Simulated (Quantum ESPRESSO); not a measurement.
# puckered GeSe, 1 layer, stepped through biaxial strain, part 4 of 7

Wanted: a table for puckered GeSe, 1 layer against biaxial strain, and what can be fitted to it.

Quantum ESPRESSO 7.5; plane-wave DFT, PBE, GBRV ultrasoft pseudopotentials.

So far. Step 2 (Variable-cell relaxation of the reference):  The last row is no step: it is a fresh SCF in the final cell with a new plane-wave basis, -0 meV from the row before. Step 3 (Relaxing the ions, -4 %): The relaxation lowers the energy by 12 meV an atom.

### Step 6. Band structure, -4 %

Bands along a path place the edges.

Contents of m0.bands.in:

```
&control
  prefix = 'm0.bands'
  outdir = './out'
  pseudo_dir = './pseudo'
  calculation = 'bands'
/
&system
  ibrav = 0
  nat = 4
  ntyp = 2
  ecutwfc = 40
  ecutrho = 200
  occupations = 'smearing'
  smearing = 'fd'
  degauss = 0.002
  nbnd = 26
/
&electrons
  conv_thr = 1e-07
  mixing_beta = 0.4
  electron_maxstep = 120
  mixing_mode = 'plain'
/
ATOMIC_SPECIES
  Ge  72.6300  ge_pbe_v1.4.uspp.F.UPF
  Se  78.9710  se_pbe_v1.uspp.F.UPF
CELL_PARAMETERS angstrom
  4.11531745056000 0.00000000000000 0.00000000000000
  0.00000000000000 3.81248989920000 0.00000000000000
  0.00000000000000 0.00000000000000 17.59600000000000
ATOMIC_POSITIONS crystal
  Ge  0.030466966100 0.000000000000 0.432447448100
  Se  0.469533033900 0.500000000000 0.422982305800
  Se  0.969533033900 0.000000000000 0.577017694200
  Ge  0.530466966100 0.500000000000 0.567552551900
K_POINTS crystal_b
5
  0.0000000000 0.0000000000 0.0000000000 12
  0.5000000000 0.0000000000 0.0000000000 12
  0.5000000000 0.5000000000 0.0000000000 12
  0.0000000000 0.5000000000 0.0000000000 12
  0.0000000000 0.0000000000 0.0000000000 1
```

Started as:

```console
$ cp -r out/m0.scf.save out/m0.bands.save
$ cp out/m0.scf.xml out/m0.bands.xml
$ OMP_NUM_THREADS=1 mpirun -n 4 pw.x -nk 4 -in m0.bands.in > m0.bands.out
```

What it wrote:

```text
[banner, memory and clock lines left out]
Program PWSCF v.7.5 starts

          URL

     Atomic positions and unit cell read from directory:
     ./out/m0.bands.save/

     Message from routine setup:
     using ibrav=0 with symmetry is DISCOURAGED, use correct ibrav instead

     G-vector sticks info

     bravais-lattice index     =            0
     lattice parameter (alat)  =       7.7768  a.u.
     unit-cell volume          =    1863.0418 (a.u.)^3
     number of atoms/cell      =            4
     number of atomic types    =            2
     number of electrons       =        40.00
     number of Kohn-Sham states=           26
     kinetic-energy cutoff     =      40.0000  Ry
     charge density cutoff     =     200.0000  Ry
     Exchange-correlation= SLA  PW   PBE  PBE
                           (   1   4   3   4   0   0   0)

     celldm(1)=   7.776823  celldm(2)=   0.000000  celldm(3)=   0.000000
     celldm(4)=   0.000000  celldm(5)=   0.000000  celldm(6)=   0.000000

     crystal axes: (cart. coord. in units of alat)
               a(1) = (   1.000000   0.000000   0.000000 )
               a(2) = (   0.000000   0.926415   0.000000 )
               a(3) = (   0.000000   0.000000   4.275733 )

     reciprocal axes: (cart. coord. in units 2 pi/alat)
               b(1) = (  1.000000  0.000000  0.000000 )
               b(2) = (  0.000000  1.079430  0.000000 )
               b(3) = (  0.000000  0.000000  0.233878 )

     PseudoPot. # 1 for Ge read from file:
     ./pseudo/ge_pbe_v1.4.uspp.F.UPF
     Pseudo is Ultrasoft + core correction, Zval = 14.0
     Generated by new atomic code, or converted to UPF format
     Using radial grid of  873 points,  6 beta functions with:
                l(1) =   0
                l(2) =   0
                l(3) =   1
                l(4) =   1
                l(5) =   2
                l(6) =   2
     Q(r) pseudized with  8 coefficients,  rinner =    1.400   1.400   1.400
                                                       1.400   1.400

     PseudoPot. # 2 for Se read from file:
     ./pseudo/se_pbe_v1.uspp.F.UPF
     Pseudo is Ultrasoft + core correction, Zval =  6.0
     Generated by new atomic code, or converted to UPF format
     Using radial grid of  877 points,  6 beta functions with:
                l(1) =   0
                l(2) =   0
                l(3) =   1
                l(4) =   1
                l(5) =   2
                l(6) =   2
     Q(r) pseudized with  8 coefficients,  rinner =    1.300   1.300   1.300
                                                       1.300   1.300

     atomic species   valence    mass     pseudopotential
     Ge               14.00    72.63000     Ge( 1.00)
     Se                6.00    78.97100     Se( 1.00)

      4 Sym. Ops. (no inversion) found ( 2 have fractional translation)

   Cartesian axes

     site n.     atom                  positions (alat units)
         1        Ge     tau(   1) = (   0.0304670   0.0000000   1.8490300  )
         2        Se     tau(   2) = (   0.4695330   0.4632073   1.8085595  )
         3        Se     tau(   3) = (   0.9695330   0.0000000   2.4671738  )
         4        Ge     tau(   4) = (   0.5304670   0.4632073   2.4267034  )

     number of k points=    49  Fermi-Dirac smearing, width (Ry)=  0.0020
                       cart. coord. in units 2pi/alat
        k(    1) = (   0.0000000   0.0000000   0.0000000), wk =   0.0408163
        k(    2) = (   0.0416667   0.0000000   0.0000000), wk =   0.0408163
        k(    3) = (   0.0833333   0.0000000   0.0000000), wk =   0.0408163
        k(    4) = (   0.1250000   0.0000000   0.0000000), wk =   0.0408163
        k(    5) = (   0.1666667   0.0000000   0.0000000), wk =   0.0408163
        k(    6) = (   0.2083333   0.0000000   0.0000000), wk =   0.0408163
        k(    7) = (   0.2500000   0.0000000   0.0000000), wk =   0.0408163
        k(    8) = (   0.2916667   0.0000000   0.0000000), wk =   0.0408163
        k(    9) = (   0.3333333   0.0000000   0.0000000), wk =   0.0408163
        k(   10) = (   0.3750000   0.0000000   0.0000000), wk =   0.0408163
        k(   11) = (   0.4166667   0.0000000   0.0000000), wk =   0.0408163
        k(   12) = (   0.4583333   0.0000000   0.0000000), wk =   0.0408163
        k(   13) = (   0.5000000   0.0000000   0.0000000), wk =   0.0408163
        k(   14) = (   0.5000000   0.0449763   0.0000000), wk =   0.0408163
        k(   15) = (   0.5000000   0.0899525   0.0000000), wk =   0.0408163
        k(   16) = (   0.5000000   0.1349288   0.0000000), wk =   0.0408163
        k(   17) = (   0.5000000   0.1799051   0.0000000), wk =   0.0408163
        k(   18) = (   0.5000000   0.2248813   0.0000000), wk =   0.0408163
        k(   19) = (   0.5000000   0.2698576   0.0000000), wk =   0.0408163
        k(   20) = (   0.5000000   0.3148339   0.0000000), wk =   0.0408163
        k(   21) = (   0.5000000   0.3598101   0.0000000), wk =   0.0408163
        k(   22) = (   0.5000000   0.4047864   0.0000000), wk =   0.0408163
        k(   23) = (   0.5000000   0.4497627   0.0000000), wk =   0.0408163
        k(   24) = (   0.5000000   0.4947389   0.0000000), wk =   0.0408163
        k(   25) = (   0.5000000   0.5397152   0.0000000), wk =   0.0408163
        k(   26) = (   0.4583333   0.5397152   0.0000000), wk =   0.0408163
        k(   27) = (   0.4166667   0.5397152   0.0000000), wk =   0.0408163
        k(   28) = (   0.3750000   0.5397152   0.0000000), wk =   0.0408163
        k(   29) = (   0.3333333   0.5397152   0.0000000), wk =   0.0408163
        k(   30) = (   0.2916667   0.5397152   0.0000000), wk =   0.0408163
        k(   31) = (   0.2500000   0.5397152   0.0000000), wk =   0.0408163
        k(   32) = (   0.2083333   0.5397152   0.0000000), wk =   0.0408163
        k(   33) = (   0.1666667   0.5397152   0.0000000), wk =   0.0408163
        k(   34) = (   0.1250000   0.5397152   0.0000000), wk =   0.0408163
        k(   35) = (   0.0833333   0.5397152   0.0000000), wk =   0.0408163
        k(   36) = (   0.0416667   0.5397152   0.0000000), wk =   0.0408163
        k(   37) = (   0.0000000   0.5397152   0.0000000), wk =   0.0408163
        k(   38) = (   0.0000000   0.4947389   0.0000000), wk =   0.0408163
        k(   39) = (   0.0000000   0.4497627   0.0000000), wk =   0.0408163
        k(   40) = (   0.0000000   0.4047864   0.0000000), wk =   0.0408163
        k(   41) = (   0.0000000   0.3598101   0.0000000), wk =   0.0408163
        k(   42) = (   0.0000000   0.3148339   0.0000000), wk =   0.0408163
        k(   43) = (   0.0000000   0.2698576   0.0000000), wk =   0.0408163
        k(   44) = (   0.0000000   0.2248813   0.0000000), wk =   0.0408163
[...]
5.5048   5.5048

          k = 0.5000 0.4947 0.0000 (  7966 PWs)   bands (ev):

   -25.0425 -25.0425 -25.0326 -25.0326 -25.0180 -25.0180 -25.0154 -25.0154
   -25.0042 -25.0042 -13.2129 -13.2129  -8.0652  -8.0652  -5.9115  -5.9115
    -4.5401  -4.5401  -2.5333  -2.5333   2.6676   2.6676   4.1667   4.1667
     5.7011   5.7011

          k = 0.5000 0.5397 0.0000 (  7960 PWs)   bands (ev):

   -25.0426 -25.0426 -25.0326 -25.0326 -25.0180 -25.0180 -25.0154 -25.0154
   -25.0042 -25.0042 -13.2009 -13.2009  -8.0448  -8.0448  -5.9373  -5.9373
    -4.6009  -4.6009  -2.5283  -2.5283   2.6755   2.6755   4.1484   4.1484
     5.7670   5.7670

          k = 0.4583 0.5397 0.0000 (  7970 PWs)   bands (ev):

   -25.0425 -25.0425 -25.0326 -25.0326 -25.0181 -25.0181 -25.0154 -25.0154
   -25.0042 -25.0042 -13.2076 -13.2076  -8.0693  -8.0693  -5.8991  -5.8991
    -4.5608  -4.5608  -2.5302  -2.5302   2.6667   2.6667   4.1651   4.1651
     5.6525   5.6525

          k = 0.4167 0.5397 0.0000 (  7974 PWs)   bands (ev):

   -25.0423 -25.0423 -25.0325 -25.0325 -25.0182 -25.0182 -25.0154 -25.0154
   -25.0042 -25.0042 -13.2273 -13.2273  -8.1373  -8.1373  -5.7876  -5.7876
    -4.4451  -4.4451  -2.5339  -2.5339   2.6395   2.6395   4.2119   4.2119
     5.3372   5.3372

          k = 0.3750 0.5397 0.0000 (  7978 PWs)   bands (ev):

   -25.0420 -25.0420 -25.0325 -25.0325 -25.0184 -25.0184 -25.0154 -25.0154
   -25.0043 -25.0043 -13.2582 -13.2582  -8.2361  -8.2361  -5.6103  -5.6103
    -4.2663  -4.2663  -2.5330  -2.5330   2.5935   2.5935   4.2605   4.2605
     4.9019   4.9019

          k = 0.3333 0.5397 0.0000 (  7974 PWs)   bands (ev):

   -25.0416 -25.0416 -25.0324 -25.0324 -25.0187 -25.0187 -25.0154 -25.0154
   -25.0044 -25.0044 -13.2975 -13.2975  -8.3517  -8.3517  -5.3756  -5.3756
    -4.0447  -4.0447  -2.5146  -2.5146   2.5291   2.5291   4.0999   4.0999
     4.5939   4.5939

          k = 0.2917 0.5397 0.0000 (  7954 PWs)   bands (ev):

   -25.0411 -25.0411 -25.0324 -25.0324 -25.0191 -25.0191 -25.0153 -25.0153
   -25.0046 -25.0046 -13.3421 -13.3421  -8.4720  -8.4720  -5.0909  -5.0909
    -3.8099  -3.8099  -2.4572  -2.4572   2.4467   2.4467   3.5711   3.5711
     4.5381   4.5381

          k = 0.2500 0.5397 0.0000 (  7966 PWs)   bands (ev):

   -25.0405 -25.0405 -25.0323 -25.0323 -25.0196 -25.0196 -25.0153 -25.0153
   -25.0047 -25.0047 -13.3887 -13.3887  -8.5882  -8.5882  -4.7639  -4.7639
    -3.5999  -3.5999  -2.3294  -2.3294   2.3338   2.3338   2.9815   2.9815
     4.3023   4.3023

          k = 0.2083 0.5397 0.0000 (  7966 PWs)   bands (ev):

   -25.0399 -25.0399 -25.0323 -25.0323 -25.0200 -25.0200 -25.0152 -25.0152
   -25.0048 -25.0048 -13.4340 -13.4340  -8.6939  -8.6939  -4.4045  -4.4045
    -3.4455  -3.4455  -2.1073  -2.1073   2.0851   2.0851   2.5237   2.5237
     3.8303   3.8303

          k = 0.1667 0.5397 0.0000 (  7976 PWs)   bands (ev):

   -25.0394 -25.0394 -25.0323 -25.0323 -25.0205 -25.0205 -25.0151 -25.0151
   -25.0049 -25.0049 -13.4752 -13.4752  -8.7849  -8.7849  -4.0313  -4.0313
    -3.3405  -3.3405  -1.8023  -1.8023   1.5950   1.5950   2.3426   2.3426
     3.2634   3.2634

          k = 0.1250 0.5397 0.0000 (  7960 PWs)   bands (ev):

   -25.0389 -25.0389 -25.0323 -25.0323 -25.0209 -25.0209 -25.0150 -25.0150
   -25.0050 -25.0050 -13.5098 -13.5098  -8.8582  -8.8582  -3.6952  -3.6952
    -3.2275  -3.2275  -1.4653  -1.4653   1.0977   1.0977   2.2429   2.2429
     2.6847   2.6847

          k = 0.0833 0.5397 0.0000 (  7950 PWs)   bands (ev):

   -25.0386 -25.0386 -25.0324 -25.0324 -25.0212 -25.0212 -25.0149 -25.0149
   -25.0050 -25.0050 -13.5358 -13.5358  -8.9117  -8.9117  -3.5061  -3.5061
    -3.0032  -3.0032  -1.1861  -1.1861   0.7509   0.7509   1.9985   1.9985
     2.2907   2.2907

          k = 0.0417 0.5397 0.0000 (  7962 PWs)   bands (ev):

   -25.0383 -25.0383 -25.0324 -25.0324 -25.0213 -25.0213 -25.0149 -25.0149
   -25.0051 -25.0051 -13.5520 -13.5520  -8.9443  -8.9443  -3.4482  -3.4482
    -2.7303  -2.7303  -1.0755  -1.0755   0.7021   0.7021   1.4950   1.4950
     2.2211   2.2211

          k = 0.0000 0.5397 0.0000 (  7986 PWs)   bands (ev):

   -25.0382 -25.0382 -25.0324 -25.0324 -25.0214 -25.0214 -25.0149 -25.0149
   -25.0051 -25.0051 -13.5575 -13.5575  -8.9552  -8.9552  -3.4359  -3.4359
    -2.6044  -2.6044  -1.0808  -1.0808   0.8759   0.8759   1.1419   1.1419
     2.2066   2.2066

          k = 0.0000 0.4947 0.0000 (  7966 PWs)   bands (ev):

   -25.0384 -25.0380 -25.0329 -25.0319 -25.0219 -25.0209 -25.0151 -25.0146
   -25.0056 -25.0047 -13.7002 -13.4400  -9.0483  -8.7971  -3.6390  -3.2532
    -2.7874  -2.4593  -1.3472  -0.8168   0.6087   1.0424   1.1953   1.3455
     1.9777   2.4815

          k = 0.0000 0.4498 0.0000 (  7958 PWs)   bands (ev):

   -25.0387 -25.0377 -25.0334 -25.0315 -25.0224 -25.0205 -25.0152 -25.0143
   -25.0063 -25.0044 -13.8586 -13.3550  -9.0693  -8.5844  -3.8431  -3.1397
    -2.9650  -2.3720  -1.5650  -0.6528   0.4988   1.0621   1.4153   1.6635
     1.8856   2.7806

          k = 0.0000 0.4048 0.0000 (  7934 PWs)   bands (ev):

   -25.0391 -25.0372 -25.0337 -25.0313 -25.0229 -25.0201 -25.0153 -25.0140
   -25.0071 -25.0042 -14.0237 -13.3060  -9.0169  -8.3294  -4.0358  -3.2521
    -2.9963  -2.3495  -1.6980  -0.6927   0.6444   1.2094   1.3806   2.0189
     2.1325   3.0924

          k = 0.0000 0.3598 0.0000 (  7936 PWs)   bands (ev):

   -25.0398 -25.0367 -25.0337 -25.0312 -25.0234 -25.0197 -25.0153 -25.0136
   -25.0079 -25.0041 -14.1875 -13.2913  -8.8966  -8.0451  -4.2078  -3.4490
    -3.0284  -2.3827  -1.7324  -0.8747   0.9765   1.2651   1.4756   2.3747
     2.5565   3.4064

          k = 0.0000 0.3148 0.0000 (  7908 PWs)   bands (ev):

   -25.0407 -25.0361 -25.0335 -25.0314 -25.0239 -25.0194 -25.0153 -25.0131
   -25.0087 -25.0041 -14.3433 -13.3045  -8.7204  -7.7460  -4.3510  -3.6384
    -3.1228  -2.4526  -1.6964  -1.1017   1.1696   1.3911   1.8387   2.7443
     3.0141   3.7118

          k = 0.0000 0.2699 0.0000 (  7899 PWs)   bands (ev):

   -25.0418 -25.0354 -25.0331 -25.0316 -25.0244 -25.0192 -25.0152 -25.0126
   -25.0095 -25.0042 -14.4862 -13.3370  -8.5052  -7.4481  -4.4578  -3.8081
    -3.2454  -2.5391  -1.6352  -1.3347   1.1102   1.8430   2.2695   3.0885
     3.4796   3.9454

          k = 0.0000 0.2249 0.0000 (  7933 PWs)   bands (ev):

   -25.0428 -25.0347 -25.0326 -25.0320 -25.0249 -25.0190 -25.0150 -25.0120
   -25.0102 -25.0043 -14.6123 -13.3797  -8.2704  -7.1692  -4.5211  -3.9532
    -3.3680  -2.6252  -1.5794  -1.5606   1.0856   2.3107   2.7351   3.3337
     3.7554   3.9316

          k = 0.0000 0.1799 0.0000 (  7979 PWs)   bands (ev):

   -25.0438 -25.0341 -25.0325 -25.0322 -25.0253 -25.0189 -25.0148 -25.0115
   -25.0109 -25.0044 -14.7188 -13.4247  -8.0370  -6.9277  -4.5370  -4.0710
    -3.4750  -2.6983  -1.7745  -1.5410   1.0871   2.7735   3.1970   3.3631
     3.5988   4.3181

          k = 0.0000 0.1349 0.0000 (  7969 PWs)   bands (ev):

   -25.0447 -25.0336 -25.0329 -25.0318 -25.0257 -25.0188 -25.0145 -25.0115
   -25.0111 -25.0045 -14.8035 -13.4656  -7.8263  -6.7384  -4.5093  -4.1607
    -3.5590  -2.7486  -1.9722  -1.5205   1.1031   3.1682   3.1971   3.4711
     3.6146   4.2733

          k = 0.0000 0.0900 0.0000 (  7985 PWs)   bands (ev):

   -25.0454 -25.0333 -25.0331 -25.0315 -25.0259 -25.0187 -25.0143 -25.0120
   -25.0107 -25.0046 -14.8649 -13.4979  -7.6583  -6.6080  -4.4551  -4.2228
    -3.6176  -2.7705  -2.1455  -1.5126   1.1225   2.9138   3.3853   3.5224
     3.9338   4.1931

          k = 0.0000 0.0450 0.0000 (  7987 PWs)   bands (ev):

   -25.0458 -25.0335 -25.0328 -25.0313 -25.0261 -25.0186 -25.0141 -25.0123
   -25.0105 -25.0047 -14.9022 -13.5185  -7.5500  -6.5339  -4.4031  -4.2589
    -3.6515  -2.7674  -2.2753  -1.5112   1.1370   2.7261   3.3330   3.6901
     4.1448   4.1578

          k = 0.0000 0.0000 0.0000 (  7971 PWs)   bands (ev):

   -25.0459 -25.0336 -25.0327 -25.0312 -25.0262 -25.0186 -25.0141 -25.0124
   -25.0104 -25.0047 -14.9146 -13.5255  -7.5125  -6.5101  -4.3818  -4.2707
    -3.6624  -2.7602  -2.3268  -1.5114   1.1423   2.6587   3.3155   3.7323
     4.1288   4.2465

     XML data file, pseudopotentials, collected wavefunctions

                                        0.00s GPU  (     655 calls)
```

Wall time 61 s (4 MPI ranks of Arm Neoverse V1, shared host); peak memory 0.4 GiB.

This step gave:

- valence top, on the run's zero: 0.06272 eV
- conduction bottom, on the run's zero: 0.4988 eV
- gap by band count: 0.4361 eV

Band numbers count within the set of bands kept for display. The electronic bands at the labelled points (eV, zero at the highest filled level of the SCF mesh; v1 is the highest filled band, c1 the lowest empty one):

```csv
point,v4,v3,v2,v1,c1,c2,c3,c4
Γ,-3.62,-2.72,-2.28,-1.47,1.19,2.70,3.36,3.77
halfway,-3.01,-2.02,-1.69,-1.01,1.10,2.24,2.53,3.18
X,-2.16,-2.16,-0.41,-0.41,1.45,1.45,1.75,1.75
halfway,-3.42,-3.42,-2.12,-2.12,2.35,2.35,3.66,3.66
S,-4.56,-4.56,-2.49,-2.49,2.72,2.72,4.19,4.19
halfway,-3.56,-3.56,-2.29,-2.29,2.38,2.38,3.02,3.02
Y,-2.56,-2.56,-1.04,-1.04,0.92,0.92,1.18,1.18
halfway,-3.20,-2.50,-1.59,-1.29,1.15,1.89,2.31,3.13
Γ,-3.62,-2.72,-2.28,-1.47,1.19,2.70,3.36,3.77
```

Along this path the valence top lies near X and the conduction bottom near Y.

[end of part 4 of 7]

[Logs are printed without paths, hosts, clocks, repeated set-up lines and the standing remarks that a program may print on its own settings, such as how far it seeks lower states.]

[Hosts, paths, dates, database ids (printed as entryN), source tags and the programs' standing remarks are cut or masked in the printed files.]

[Maps of the electrostatic potential energy from the unnamed code leave out the sawtooth potential of an applied field or a dipole correction, so their vacuum need not be flat; planar profiles and work functions include it.]
